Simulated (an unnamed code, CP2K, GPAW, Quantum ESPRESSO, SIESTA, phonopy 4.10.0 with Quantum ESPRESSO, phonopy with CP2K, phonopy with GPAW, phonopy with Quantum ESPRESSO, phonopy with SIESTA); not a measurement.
# GeBr2 (P-3m1): zone-centre modes from displaced atoms

Is this structure of GeBr2 (P-3m1) stable at the zone centre, and do the programs agree?

Method: DFT LDA, plane waves, GBRV ultrasoft pseudopotentials (first level), in Quantum ESPRESSO 7.5.

### 1. The structure

The cell holds 3 atoms: 1 Ge and 2 Br. Its edges and angles: a = 4.050 Å, b = 4.050 Å, c = 20.000 Å, α = 90.0°, β = 90.0°, γ = 120.0°. Vacuum lies along c.

Structure file:

```cif
data_structure
_symmetry_space_group_name_H-M 'P 1'
_symmetry_Int_Tables_number 1
_cell_length_a 4.0500
_cell_length_b 4.0500
_cell_length_c 20.0000
_cell_angle_alpha 90.000
_cell_angle_beta 90.000
_cell_angle_gamma 120.000
_cell_volume 284.10
loop_
_atom_site_label
_atom_site_type_symbol
_atom_site_fract_x
_atom_site_fract_y
_atom_site_fract_z
_atom_site_occupancy
Ge1 Ge 0.00000 0.00000 0.50000 1
Br2 Br 0.33333 0.66667 0.57500 1
Br3 Br 0.66667 0.33333 0.42500 1
```

### 2. A first look

A cheap run with smearing and empty bands tells whether the crystal has a gap, which sets the smearing width and the k meshes later on.

This step: DFT LDA, scalar-relativistic, plane waves, PAW (unnamed code).

File input.yaml:

```yaml
crystal:
  lattice:
    - [4.05, 0.0, 0.0]
    - [-2.025, 3.5074, 0.0]
    - [0.0, 0.0, 20.0]
  atoms:
    - { symbol: Ge, position: [0.0, 0.0, 0.5] }
    - { symbol: Br, position: [0.333333, 0.666667, 0.575] }
    - { symbol: Br, position: [0.666667, 0.333333, 0.425] }
kpoints:
  mp_grid: { grid: [6, 6, 1] }
hamiltonian:
  xc: lda
scf:
  occupations: { method: gaussian, width: 0.1 }
output:
  forces: true
  stress: true
  eigenvalues: true
```

The run is started by

```
dft run input.yaml --threads 2 --pin off --max-ram 5120MiB --backend cpu --events-out ev --progress --plain --runs-dir out
```

Numbers of over 12 decimals in the logs are rounded to 6 here.

Output:

```text
Warning: the atoms were moved onto the symmetric positions of the space group found under crystal.symmetry.tolerance 1.0e-5 (fractional; no operation is sought that the atoms, as they stand in a round, miss by more than twice it, and no atom is moved by as much as it), and the run uses the moved positions. Before a round's move an operation carried an atom to 4.05e-6 Å from where it should land, the largest such dist [...]
Engine: dft, aarch64-unknown-linux-gnu
Pseudopotentials: kind: paw
Pseudopotential: Ge, paw, valence charge 14, recommended cutoff 420 eV (normal), Ge.paw
Pseudopotential: Br, paw, valence charge 7, recommended cutoff 420 eV (normal), Br.paw
Functional definition: SPW92
  exchange = slater_x
  correlation = pw_c
Crystal: 3 atoms, lattice volume = 284.099 Å³
Basis set: ecut = 420 eV, 5539 PW (Γ)
Bands: 18, of which v1, the nominal top of the filled ones, is band 14 counted from 1 (13 counted from 0)
[...]
E_core_change = 2.321349  (= ΣΔE_core)
  E_smearing   = -0.000000  (= −TS)
  E_closure    = 0.000000  (closes the sum)
  Σ components = -9604.885216   (vs F -9604.885216, Δ=0.00e0)
--- Forces (eV/Å), atoms counted from 1 ---
  atom   1  Ge     0.00000000     0.00000000     0.00000000
  atom   2  Br     0.00000000    -0.00000000     0.11603964
  atom   3  Br     0.00000000     0.00000000    -0.11603964
  max |Σ_I F_I| component: 1.85e-17 eV/Å
--- Stress (GPa, compression-positive) ---
       -0.375154      -0.000000      -0.000000
        0.000000      -0.375154      -0.000000
       -0.000000      -0.000000       0.198811
  P = ⅓ Tr σ = -0.1838 GPa (-1.838 kbar)
--- Band table (eV; the first three rows and the last of 7) ---
  k-point 0: bands = [... 10 lower, -5.0807, -5.0770, -5.0770, -4.3008, -1.6016, -0.1658, -0.1658, 2.4322]
  k-point 1: bands = [... 10 lower, -5.5940, -5.0540, -4.9180, -3.7093, -0.9060, -0.0211, 0.1838, 2.8289]
  k-point 2: bands = [... 10 lower, -6.0670, -5.0427, -4.9815, -3.9411, -0.4781, 0.7339, 1.0836, 3.0355]
  k-point 6: bands = [... 10 lower, -6.7731, -5.1296, -5.1296, -3.5155, 0.8576, 0.8576, 1.2301, 4.2191]
[key lines of the parts left out:]
SCF converged after 7 iterations
Free energy (F): -9604.885216 eV
Fermi energy:    -2.556711 eV
```

It took 1.3 s on 2 threads of Arm Neoverse V1, shared host; peak memory 0.42 GiB; 2.4 s of CPU time.

Worked out from the results:

* gap on the k-mesh: 1.914 eV
* area per atom: 4.735 Å²

A gap of 1.9 eV opens on this mesh, so the crystal is taken as an insulator.

### 3. Relaxing the cell, Quantum ESPRESSO LDA

A level has its own equilibrium cell, which is sought here; levels that aren't relaxed below take the first one's cell. Plane waves with GBRV ultrasoft potentials: the basis doesn't move with the atoms and converges with the cutoff.

This step: DFT LDA, plane waves, GBRV ultrasoft pseudopotentials (Quantum ESPRESSO 7.5).

File relax.py:

```python
import os
import numpy as np
from ase.io import read, write
from ase.calculators.espresso import Espresso, EspressoProfile
from ase.constraints import FixSymmetry
from ase.optimize import BFGS
from ase.filters import FrechetCellFilter

def calculator(label):
    return Espresso(profile=EspressoProfile(command='mpirun -n 2 pw.x -nk 2', pseudo_dir=os.path.abspath('pseudo')), directory=label,
                    pseudopotentials={'Ge': 'Ge.upf', 'Br': 'Br.upf'}, kpts=(6, 6, 1),
                    input_data=dict(ecutwfc=45.0, ecutrho=270.0, occupations='smearing', smearing='gaussian', degauss=0.002, conv_thr=1e-10,
                                    mixing_beta=0.7, electron_maxstep=200, tprnfor=True, tstress=True))

atoms = read('POSCAR')
atoms.set_constraint(FixSymmetry(atoms, symprec=1e-3))
atoms.calc = calculator('relax')
opt = BFGS(FrechetCellFilter(atoms, mask=[1, 1, 0, 0, 0, 1]), trajectory='relax.traj')
if not opt.run(fmax=0.002, steps=80):
    raise RuntimeError('relaxation not converged')
print('cell', atoms.cell.cellpar().round(4), 'volume per atom', round(atoms.get_volume() / len(atoms), 4))
```

File POSCAR:

```
Ge Br
 1.0000000000000000
     4.0499999999999998    0.0000000000000000    0.0000000000000000
    -2.0249999999999999    3.5074000000000001    0.0000000000000000
     0.0000000000000000    0.0000000000000000   20.0000000000000000
 Ge  Br 
   1   2
Direct
  0.0000000000000000  0.0000000000000000  0.5000000000000000
  0.3333330000000000  0.6666670000000000  0.5750000000000001
  0.6666670000000000  0.3333330000000000  0.4250000000000000
```

The run is started by

```
python relax.py
```

Output:

```text
[clock times left out]
Step          Energy          fmax
BFGS:    0    -4167.571186        0.227546
BFGS:    1    -4167.572970        0.216209
BFGS:    2    -4167.599508        0.201245
BFGS:    3    -4167.600926        0.181130
BFGS:    4    -4167.606969        0.011701
BFGS:    5    -4167.607143        0.000364
cell [  3.9071   3.9071  20.      90.      90.     120.    ] volume per atom 88.1348
```

Step by step:

```
step  energy less that of the first step (eV)  largest force (eV/Å)  volume (Å³)
   1                                   0.0000                0.1239       284.10
   2                                  -0.0018                0.1271       283.48
   3                                  -0.0283                0.2012       265.51
   4                                  -0.0297                0.1811       265.57
   5                                  -0.0358                0.0026       263.67
   6                                  -0.0360                0.0004       264.40
```

```csv
cell as run,before,after,change
a (Å),4.050,3.907,-3.5 %
b (Å),4.050,3.907,-3.5 %
```

The atoms that moved most (Å, along periodic axes as changes of fractional coordinates times the final cell, across vacuum about the mean position):

```
atom     dx     dy      dz  length
 Br2  0.000  0.000   0.102   0.102
 Br3  0.000  0.000  -0.102   0.102
```

The relaxed structure:

```xyz
3
Lattice="3.9071 0.0000 0.0000 -1.9535 3.3836 0.0000 0.0000 0.0000 20.0000" Properties=species:S:1:pos:R:3
Ge    0.0000    0.0000   10.0000
Br    0.0000    2.2558   11.6019
Br    1.9535    1.1279    8.3981
```

Numbers from this step:

```yaml
area_per_atom: 4.407 Å²
```

The free energy falls by 12.0 meV an atom, and the optimiser's largest gradient, the cell's included, ends at 3.6e-4 eV/Å.

### 4. Forces on displaced atoms, Quantum ESPRESSO LDA (own cell)

At the zone centre all cells move alike, so single atoms of the unit cell are moved, by 0.01 Å along the few directions that symmetry leaves unlike. In this tall cell the chosen directions point almost along c, so the in-plane shifts are only some thousandths of an Å and the in-plane and shear modes carry more noise.

File forces.py:

```python
import os
import numpy as np
from ase.io import read, write
from ase.calculators.espresso import Espresso, EspressoProfile
from glob import glob

def calculator(label):
    return Espresso(profile=EspressoProfile(command='mpirun -n 2 pw.x -nk 2', pseudo_dir=os.path.abspath('pseudo')), directory=label,
                    pseudopotentials={'Ge': 'Ge.upf', 'Br': 'Br.upf'}, kpts=(6, 6, 1),
                    input_data=dict(ecutwfc=45.0, ecutrho=270.0, occupations='smearing', smearing='gaussian', degauss=0.002, conv_thr=1e-10,
                                    mixing_beta=0.7, electron_maxstep=200, tprnfor=True, tstress=False))

forces = []
for name in sorted(glob('POSCAR-*')):
    atoms = read(name, format='vasp')
    atoms.calc = calculator(name.replace('POSCAR', 'disp'))
    forces.append(atoms.get_forces())
    print(name, 'energy', round(atoms.get_potential_energy(), 6), 'eV  largest force', round(float(abs(forces[-1]).max()), 5), 'eV/A', flush=True)
np.save('forces.npy', np.array(forces))
```

File POSCAR:

```
Ge Br
 1.0000000000000000
     3.9070963783870511    0.0000000000000000    0.0000000000000000
    -1.9535481891935256    3.3836447187173637    0.0000000000000000
     0.0000000000000000    0.0000000000000000   20.0000000000000000
 Ge  Br 
   1   2
Direct
  0.0000000000000000  0.0000000000000000  0.5000000000000000
  0.3333333333333333  0.6666666666666666  0.5800936000000000
  0.6666666666666666  0.3333333333333333  0.4199064000000000
```

File displace.py:

```python
import phonopy
from phonopy.interface.calculator import read_crystal_structure, write_supercells_with_displacements

cell, info = read_crystal_structure('POSCAR', interface_mode='vasp')
ph = phonopy.Phonopy(cell, supercell_matrix=[1, 1, 1], primitive_matrix='P')
ph.generate_displacements(distance=0.01)
write_supercells_with_displacements('vasp', ph.supercell, ph.supercells_with_displacements)
ph.save('phonopy_disp.yaml')
print(len(ph.supercells_with_displacements), 'displaced supercells of', len(ph.supercell), 'atoms')
```

The run is started by

```
python displace.py
python forces.py
```

Output:

```text
POSCAR-001 energy -4167.606689 eV  largest force 0.08753 eV/A
POSCAR-002 energy -4167.606894 eV  largest force 0.04694 eV/A
POSCAR-003 energy -4167.606902 eV  largest force 0.04793 eV/A
```

The largest force components lie between 0.047 and 0.088 eV/Å.

### 5. From forces to phonons, Quantum ESPRESSO LDA (own cell)

Forces over shifts give the constants, symmetry fills in the rest, and the drift of the forces is removed so that the acoustic modes vanish at Γ.

File phonons.py:

```python
import numpy as np
import phonopy

ph = phonopy.load('phonopy_disp.yaml', produce_fc=False, is_nac=False)
f = np.load('forces.npy')
ph.forces = f - f.mean(axis=1, keepdims=True)
ph.produce_force_constants()
ph.symmetrize_force_constants()
ph.run_qpoints([[0, 0, 0]])
print('THz', np.round(ph.qpoints.frequencies[0], 3))
ph.set_irreps([0, 0, 0], degeneracy_tolerance=0.05)
ph.show_irreps()
```

The run is started by

```
python phonons.py
```

Output:

```text
THz [-0.    -0.     0.     2.482  2.482  3.249  3.249  3.981  6.613]

-------------------------------
  Irreducible representations
-------------------------------
q-point: [0. 0. 0.]
Point group: -3m
Point group at q-point: -3m

Original rotation matrices:

     1         2         3         4         5         6
 --------  --------  --------  --------  --------  --------
  1  0  0  -1  0  0   0 -1  0   0  1  0  -1  1  0   1 -1  0
  0  1  0   0 -1  0   1 -1  0  -1  1  0  -1  0  0   1  0  0
  0  0  1   0  0 -1   0  0  1   0  0 -1   0  0  1   0  0 -1

     7         8         9        10        11        12
 --------  --------  --------  --------  --------  --------
  0  1  0   0 -1  0   1 -1  0  -1  1  0  -1  0  0   1  0  0
  1  0  0  -1  0  0   0 -1  0   0  1  0  -1  1  0   1 -1  0
  0  0 -1   0  0  1   0  0 -1   0  0  1   0  0 -1   0  0  1

Transformation matrix:

 1.000  0.000  0.000
 0.000  1.000  0.000
 0.000  0.000  1.000

Rotation matrices after transformation matrix:

     E         i        C3        S6        C3        S6
 --------  --------  --------  --------  --------  --------
  1  0  0  -1  0  0   0 -1  0   0  1  0  -1  1  0   1 -1  0
  0  1  0   0 -1  0   1 -1  0  -1  1  0  -1  0  0   1  0  0
  0  0  1   0  0 -1   0  0  1   0  0 -1   0  0  1   0  0 -1

    C2'       sgd       C2'       sgd       C2'       sgd
 --------  --------  --------  --------  --------  --------
  0  1  0   0 -1  0   1 -1  0  -1  1  0  -1  0  0   1  0  0
  1  0  0  -1  0  0   0 -1  0   0  1  0  -1  1  0   1 -1  0
  0  0 -1   0  0  1   0  0 -1   0  0  1   0  0 -1   0  0  1

Character table:

  1 (  -0.000): Not found. Try adjusting tolerance value in IRREPS.
    ( 3,   0.0) ( 3, 180.0) ( 0,   0.0) ( 0,   0.0) ( 0,   0.0) ( 0,   0.0)
    ( 1, 180.0) ( 1,   0.0) ( 1, 180.0) ( 1,   0.0) ( 1, 180.0) ( 1,   0.0)

  4 (   2.482): Eu
    ( 2,   0.0) ( 2, 180.0) ( 1, 180.0) ( 1,   0.0) ( 1, 180.0) ( 1,   0.0)
    ( 0,   0.0) ( 0,   0.0) ( 0,   0.0) ( 0,   0.0) ( 0,   0.0) ( 0,   0.0)

  6 (   3.249): Eg
    ( 2,   0.0) ( 2,   0.0) ( 1, 180.0) ( 1, 180.0) ( 1, 180.0) ( 1, 180.0)
    ( 0,   0.0) ( 0,   0.0) ( 0,   0.0) ( 0,   0.0) ( 0,   0.0) ( 0,   0.0)

  8 (   3.981): A1g
    ( 1,   0.0) ( 1,   0.0) ( 1,   0.0) ( 1,   0.0) ( 1,   0.0) ( 1,   0.0)
    ( 1,   0.0) ( 1,   0.0) ( 1,   0.0) ( 1,   0.0) ( 1,   0.0) ( 1,   0.0)

  9 (   6.613): A2u
    ( 1,   0.0) ( 1, 180.0) ( 1,   0.0) ( 1, 180.0) ( 1,   0.0) ( 1, 180.0)
    ( 1, 180.0) ( 1,   0.0) ( 1, 180.0) ( 1,   0.0) ( 1, 180.0) ( 1,   0.0)
```

Worked out from the results:

```yaml
highest_optical_zone_centre_mode_no_lo_to_term: 220.6 cm⁻¹
lowest_optical_zone_centre_mode: 82.77 cm⁻¹
```

No LO-TO term; unit eigenvectors of the mass-weighted matrix. The modes at Γ (shares of kinetic energy by element, %):

```csv
mode,frequency (cm⁻¹),Ge %,Br %
1,0.0,31,69
2,0.0,31,69
3,0.0,31,69
4,82.8,69,31
5,82.8,69,31
6,108.4,0,100
7,108.4,0,100
8,132.8,0,100
9,220.6,69,31
```

Displacements in mode 5 (82.8 cm⁻¹), the largest set to 1:
```
Ge1  0.11  1.00  0.00
Br2 -0.05 -0.45  0.00
Br3 -0.05 -0.45  0.00
```

Displacements in mode 9 (220.6 cm⁻¹), the largest set to 1:
```
Ge1  0.00  0.00  1.00
Br2  0.00  0.00 -0.45
Br3  0.00  0.00 -0.45
```

The lowest optical mode at Γ lies at 83 cm⁻¹.

### 6. Relaxing the cell, SIESTA LDA DZP

A level has its own equilibrium cell, which is sought here; levels that aren't relaxed below take the first one's cell. Strictly confined atomic orbitals (DZP) keep the basis small; forces then carry an error of the basis and a ripple from the real-space grid.

This step: DFT LDA, numerical atomic orbitals (DZP), PseudoDojo norm-conserving pseudopotentials converted to PSML (SIESTA 5.4.2).

File relax.py:

```python
import os
import numpy as np
from ase.io import read, write
from ase.units import Rydberg
from ase.calculators.siesta import Siesta
from ase.calculators.siesta.parameters import Species
from ase.constraints import FixSymmetry
from ase.optimize import BFGS
from ase.filters import FrechetCellFilter

def calculator(label):
    return Siesta(label='siesta', directory=label, command='mpirun -n 2 siesta < PREFIX.fdf > PREFIX.out', xc='PW92', basis_set='DZP',
                  energy_shift=0.002 * Rydberg, mesh_cutoff=400 * Rydberg, spin='non-polarized', pseudo_path=os.path.abspath('pseudo'), symlink_pseudos=True,
                  species=[Species(symbol=e, basis_set='DZP', pseudopotential=e + '.psml') for e in ['Ge', 'Br']],
                  fdf_arguments={'kgrid.MonkhorstPack': ['9 0 0 0.0', '0 9 0 0.0', '0 0 1 0.0'], 'SCF.DM.Tolerance': 1e-6, 'MaxSCFIterations': 200, 'SCF.MustConverge': True,
                                 'ElectronicTemperature': '0.01 eV', 'SCF.Mixer.Weight': 0.2, 'SCF.Mixer.History': 8, 'Diag.ParallelOverK': True})

atoms = read('POSCAR')
atoms.set_constraint(FixSymmetry(atoms, symprec=1e-3))
atoms.calc = calculator('relax')
opt = BFGS(FrechetCellFilter(atoms, mask=[1, 1, 0, 0, 0, 1]), trajectory='relax.traj')
if not opt.run(fmax=0.002, steps=80):
    raise RuntimeError('relaxation not converged')
print('cell', atoms.cell.cellpar().round(4), 'volume per atom', round(atoms.get_volume() / len(atoms), 4))
```

POSCAR is that of step 4.

The run is started by

```
python relax.py
```

Output:

```text
[clock times left out]
Step          Energy          fmax
BFGS:    0    -3287.800452        0.338662
BFGS:    1    -3287.806405        0.291995
BFGS:    2    -3287.823711        0.023622
BFGS:    3    -3287.823770        0.008239
BFGS:    4    -3287.823772        0.008340
BFGS:    5    -3287.823808        0.010900
BFGS:    6    -3287.823827        0.008135
BFGS:    7    -3287.823841        0.002399
BFGS:    8    -3287.823844        0.000595
cell [  3.947   3.947  20.     90.     90.    120.   ] volume per atom 89.9438
```

The steps of the relaxation:

| step | energy less that of the first step (eV) | largest force (eV/Å) | volume (Å³) |
| --- | --- | --- | --- |
| 1 | 0.0000 | 0.3387 | 264.40 |
| 2 | -0.0060 | 0.2920 | 265.24 |
| 3 | -0.0233 | 0.0236 | 270.32 |
| 4 | -0.0233 | 0.0082 | 270.61 |
| 5 | -0.0233 | 0.0071 | 270.60 |
| 6 | -0.0234 | 0.0009 | 270.42 |
| 7 | -0.0234 | 0.0039 | 270.14 |
| 8 | -0.0234 | 0.0024 | 269.88 |
| 9 | -0.0234 | 0.0005 | 269.83 |

| cell as run | before | after | change |
| --- | --- | --- | --- |
| a (Å) | 3.907 | 3.947 | +1.0 % |
| b (Å) | 3.907 | 3.947 | +1.0 % |

The atoms that moved most (Å, along periodic axes as changes of fractional coordinates times the final cell, across vacuum about the mean position):

| atom | dx | dy | dz | length |
| --- | --- | --- | --- | --- |
| Br2 | 0.000 | 0.000 | 0.041 | 0.041 |
| Br3 | 0.000 | 0.000 | -0.041 | 0.041 |

The relaxed structure:

```cif
data_structure
_symmetry_space_group_name_H-M 'P 1'
_symmetry_Int_Tables_number 1
_cell_length_a 3.9470
_cell_length_b 3.9470
_cell_length_c 20.0000
_cell_angle_alpha 90.000
_cell_angle_beta 90.000
_cell_angle_gamma 120.000
_cell_volume 269.83
loop_
_atom_site_label
_atom_site_type_symbol
_atom_site_fract_x
_atom_site_fract_y
_atom_site_fract_z
_atom_site_occupancy
Ge1 Ge 0.00000 0.00000 0.50000 1
Br2 Br 0.33333 0.66667 0.58213 1
Br3 Br 0.66667 0.33333 0.41787 1
```

Numbers from this step:

- area per atom: 4.497 Å²

The free energy falls by 7.8 meV an atom, and the optimiser's largest gradient, the cell's included, ends at 6.0e-4 eV/Å.

### 7. Displaced cells, SIESTA LDA DZP (own cell)

In this tall cell the chosen directions point almost along c, so the in-plane shifts are only some thousandths of an Å and the in-plane and shear modes carry more noise.

File forces.py:

```python
import os
import numpy as np
from ase.io import read, write
from ase.units import Rydberg
from ase.calculators.siesta import Siesta
from ase.calculators.siesta.parameters import Species
from glob import glob

def calculator(label):
    return Siesta(label='siesta', directory=label, command='mpirun -n 2 siesta < PREFIX.fdf > PREFIX.out', xc='PW92', basis_set='DZP',
                  energy_shift=0.002 * Rydberg, mesh_cutoff=400 * Rydberg, spin='non-polarized', pseudo_path=os.path.abspath('pseudo'), symlink_pseudos=True,
                  species=[Species(symbol=e, basis_set='DZP', pseudopotential=e + '.psml') for e in ['Ge', 'Br']],
                  fdf_arguments={'kgrid.MonkhorstPack': ['9 0 0 0.0', '0 9 0 0.0', '0 0 1 0.0'], 'SCF.DM.Tolerance': 1e-6, 'MaxSCFIterations': 200, 'SCF.MustConverge': True,
                                 'ElectronicTemperature': '0.01 eV', 'SCF.Mixer.Weight': 0.2, 'SCF.Mixer.History': 8, 'Diag.ParallelOverK': True})

forces = []
for name in sorted(glob('POSCAR-*')):
    atoms = read(name, format='vasp')
    atoms.calc = calculator(name.replace('POSCAR', 'disp'))
    forces.append(atoms.get_forces())
    print(name, 'energy', round(atoms.get_potential_energy(), 6), 'eV  largest force', round(float(abs(forces[-1]).max()), 5), 'eV/A', flush=True)
np.save('forces.npy', np.array(forces))
```

File POSCAR:

```
Ge Br
 1.0000000000000000
     3.9469889254870152    0.0000000000000000    0.0000000000000000
    -1.9734944877435072    3.4181926634938429    0.0000000000000000
     0.0000000000000000    0.0000000000000000   20.0000000000000000
 Ge  Br 
   1   2
Direct
  0.0000000000000000  0.0000000000000000  0.5000000000000000
  0.3333333333333333  0.6666666666666666  0.5821306000000001
  0.6666666666666666  0.3333333333333333  0.4178694000000001
```

displace.py is that of step 4.

The run is started by

```
python displace.py
python forces.py
```

Output:

```text
POSCAR-001 energy -3287.823392 eV  largest force 0.09185 eV/A
POSCAR-002 energy -3287.823597 eV  largest force 0.04879 eV/A
POSCAR-003 energy -3287.823606 eV  largest force 0.04848 eV/A
```

The largest force components lie between 0.048 and 0.092 eV/Å.

(Continued in part 2 of 3.)

[Host names and launcher messages were left out of these logs when they were recorded.]

[Logs are printed without paths, hosts, clocks, repeated set-up lines and the standing remarks that a program may print on its own settings, such as how far it seeks lower states.]

[Hosts, paths, dates, database ids (printed as entryN), source tags and the programs' standing remarks are cut or masked in the printed files.]
